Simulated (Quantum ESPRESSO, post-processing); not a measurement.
# ZrN(001): a series in the number of layers, part 8 of 8

Wanted: a table for ZrN(001) against the number of layers, and what can be fitted to it.

Quantum ESPRESSO 7.5; plane-wave DFT, PBE, GBRV ultrasoft pseudopotentials.

So far. Step 9 (Ground state, 8 layers): Inside the slab this potential holds the local part of the pseudopotentials, which can be repulsive at the nuclei; only its value in the vacuum has a meaning of its own. Step 10 (Relaxation with pw.x, 9 layers): The relaxation lowers the energy by 16 meV an atom. On the free atoms the largest force ends at 0.024 eV/Å.

## (11) Ground state, 9 layers

Input file m6.esm.in:

```
&control
  prefix = 'm6.esm'
  outdir = './out'
  pseudo_dir = './pseudo'
  calculation = 'scf'
  tprnfor = .true.
/
&system
  ibrav = 0
  nat = 18
  ntyp = 2
  ecutwfc = 40
  ecutrho = 200
  occupations = 'smearing'
  smearing = 'mv'
  degauss = 0.02
  assume_isolated = 'esm'
  esm_bc = 'bc1'
/
&electrons
  conv_thr = 1e-08
  mixing_beta = 0.25
  electron_maxstep = 160
  mixing_mode = 'local-TF'
  mixing_ndim = 12
/
ATOMIC_SPECIES
  Zr  91.2240  zr_pbe_v1.uspp.F.UPF
  N   14.0070  n_pbe_v1.2.uspp.F.UPF
CELL_PARAMETERS angstrom
  3.24679506600000 0.00000000000000 0.00000000000000
  0.00000000000000 3.24679506600000 0.00000000000000
  0.00000000000000 0.00000000000000 34.38103315617391
ATOMIC_POSITIONS crystal
  Zr  0.000000000000 0.000000000000 -0.264215403600
  N   0.500000000000 0.500000000000 -0.269304988800
  Zr  0.500000000000 0.500000000000 -0.200351211000
  N   0.000000000000 0.000000000000 -0.201027347700
  Zr  0.000000000000 0.000000000000 -0.133720930200
  N   0.500000000000 0.500000000000 -0.133720930200
  Zr  0.500000000000 0.500000000000 -0.066860465100
  N   0.000000000000 0.000000000000 -0.066860465100
  Zr  0.000000000000 0.000000000000 0.000000000000
  N   0.500000000000 0.500000000000 0.000000000000
  Zr  0.500000000000 0.500000000000 0.066860465100
  N   0.000000000000 0.000000000000 0.066860465100
  Zr  0.000000000000 0.000000000000 0.133720930200
  N   0.500000000000 0.500000000000 0.133720930200
  Zr  0.500000000000 0.500000000000 0.200351211000
  N   0.000000000000 0.000000000000 0.201027347700
  Zr  0.000000000000 0.000000000000 0.264215403600
  N   0.500000000000 0.500000000000 0.269304988800
K_POINTS automatic
  10 10 1 0 0 0
```

The run is started by

```sh
> OMP_NUM_THREADS=1 mpirun -n 4 pw.x -nk 4 -in m6.esm.in > m6.esm.out
```

The log of the run:

```text
[banner, memory and clock lines left out]
Program PWSCF v.7.5 starts
[...]
Message from routine setup:
[...]
number of electrons       =       153.00
     number of Kohn-Sham states=           92
     kinetic-energy cutoff     =      40.0000  Ry
     charge density cutoff     =     200.0000  Ry
[...]
number of k points=    21  Marzari-Vanderbilt smearing, width (Ry)=  0.0200
[...]
Dense  grid:   116781 G-vectors     FFT dimensions: (  27,  27, 300)
[...]
negative rho (up, down):  5.477E-01 0.000E+00
     Starting wfcs are  153 randomized atomic wfcs
[...]
negative rho (up, down):  5.455E-01 0.000E+00
[...]
estimated scf accuracy    <       6.31888388 Ry
[...]
negative rho (up, down):  5.426E-01 0.000E+00
[...]
estimated scf accuracy    <       4.20192748 Ry
[...]
negative rho (up, down):  5.394E-01 0.000E+00
[...]
estimated scf accuracy    <       2.83041246 Ry
[...]
negative rho (up, down):  5.405E-01 0.000E+00
[...]
estimated scf accuracy    <       8.65782486 Ry
[...]
negative rho (up, down):  5.612E-01 0.000E+00
[...]
estimated scf accuracy    <       7.89108245 Ry
[...]
negative rho (up, down):  5.973E-01 0.000E+00
[...]
estimated scf accuracy    <       0.50928255 Ry
[...]
negative rho (up, down):  5.950E-01 0.000E+00
[...]
estimated scf accuracy    <       8.32830294 Ry
[...]
negative rho (up, down):  5.791E-01 0.000E+00
[...]
estimated scf accuracy    <       7.09992571 Ry
[...]
negative rho (up, down):  5.703E-01 0.000E+00
[...]
estimated scf accuracy    <       0.34224781 Ry
[...]
negative rho (up, down):  5.539E-01 0.000E+00
[...]
estimated scf accuracy    <       1.01661993 Ry
[...]
negative rho (up, down):  5.511E-01 0.000E+00
[...]
estimated scf accuracy    <       4.32888195 Ry
[...]
negative rho (up, down):  5.385E-01 0.000E+00
[...]
estimated scf accuracy    <       8.28559991 Ry
[...]
negative rho (up, down):  5.691E-01 0.000E+00
[...]
estimated scf accuracy    <       0.00000105 Ry
[...]
negative rho (up, down):  5.690E-01 0.000E+00
[...]
estimated scf accuracy    <       0.00000438 Ry
[...]
negative rho (up, down):  5.690E-01 0.000E+00
[...]
estimated scf accuracy    <       0.00000056 Ry
[...]
negative rho (up, down):  5.690E-01 0.000E+00
[...]
estimated scf accuracy    <       0.00000017 Ry
[...]
negative rho (up, down):  5.690E-01 0.000E+00
[...]
estimated scf accuracy    <       0.00000005 Ry
[...]
negative rho (up, down):  5.690E-01 0.000E+00
[...]
estimated scf accuracy    <       0.00000014 Ry
[...]
negative rho (up, down):  5.690E-01 0.000E+00
[...]
estimated scf accuracy    <       0.00000006 Ry
[...]
negative rho (up, down):  5.690E-01 0.000E+00
[...]
estimated scf accuracy    <       0.00000001 Ry
[...]
negative rho (up, down):  5.690E-01 0.000E+00
[...]
estimated scf accuracy    <       0.00000002 Ry
[...]
negative rho (up, down):  5.690E-01 0.000E+00
[...]
the Fermi energy is    -2.2819 ev
!    total energy              =   -1075.82907796 Ry
     estimated scf accuracy    <          3.8E-09 Ry
     smearing contrib. (-TS)   =      -0.00326729 Ry
     internal energy E=F+TS    =   -1075.82581067 Ry
[...]
one-electron contribution =  101035.03518758 Ry
     hartree contribution      =  -50534.12328660 Ry
     xc contribution           =    -209.59087552 Ry
     ewald contribution        =  -51367.14683613 Ry
     convergence has been achieved in  69 iterations
     negative rho (up, down):  5.690E-01 0.000E+00
[...]
Total force =     0.018984     Total SCF correction =     0.000080
[...]
```

It took 21 min on 4 MPI ranks of Arm Neoverse V1, shared host; peak memory 1.3 GiB.

This step gave:

* free energy: -14637.4003 eV
* Fermi energy: -2.282 eV
* vacuum line at the lower end of the cell, over the Fermi level: 2.282 eV
* vacuum line at the upper end of the cell, over the Fermi level: 2.282 eV

Inside the slab this potential holds the local part of the pseudopotentials, which can be repulsive at the nuclei; only its value in the vacuum has a meaning of its own.

## (12) The series side by side

The series in one table:

```tsv
the number of layers	energy (eV)	work function (eV)
3 layers	-4877.9446	2.259
4 layers	-6504.4481	2.166
5 layers	-8131.1017	2.31
6 layers	-9757.6545	2.268
7 layers	-11384.2363	2.292
8 layers	-13010.8440	2.3
9 layers	-14637.4002	2.282
```

## (13) By hand

γ = intercept/(2A) = 1.8726 eV / (2 × 10.542 Å²) × 16.02 = 1.42 J/m².

## (14) What came out

* surface energy from the intercept: 1.42 J/m²
* work function at 9 layers: 2.28 eV

The series holds 7 members; surface energy from the intercept: 1.42 J/m²; work function at 9 layers: 2.28 eV (PBE, GBRV ultrasoft). A line through the energies of all but the thinnest slab has a slope of -1626.5877 eV a layer and leaves residuals that spread over 66 meV, worth 0.05 J/m². The work function spans 2.17 to 2.31 eV and over the last three members 0.02 eV. Unreconstructed faces. One mesh, so part of the swing with thickness is sampling.

[Logs are printed without paths, hosts, clocks, repeated set-up lines and the standing remarks that a program may print on its own settings, such as how far it seeks lower states.]

[Hosts, paths, dates, database ids (printed as entryN), source tags and the programs' standing remarks are cut or masked in the printed files.]

[Maps of the electrostatic potential energy from the unnamed code leave out the sawtooth potential of an applied field or a dipole correction, so their vacuum need not be flat; planar profiles and work functions include it.]
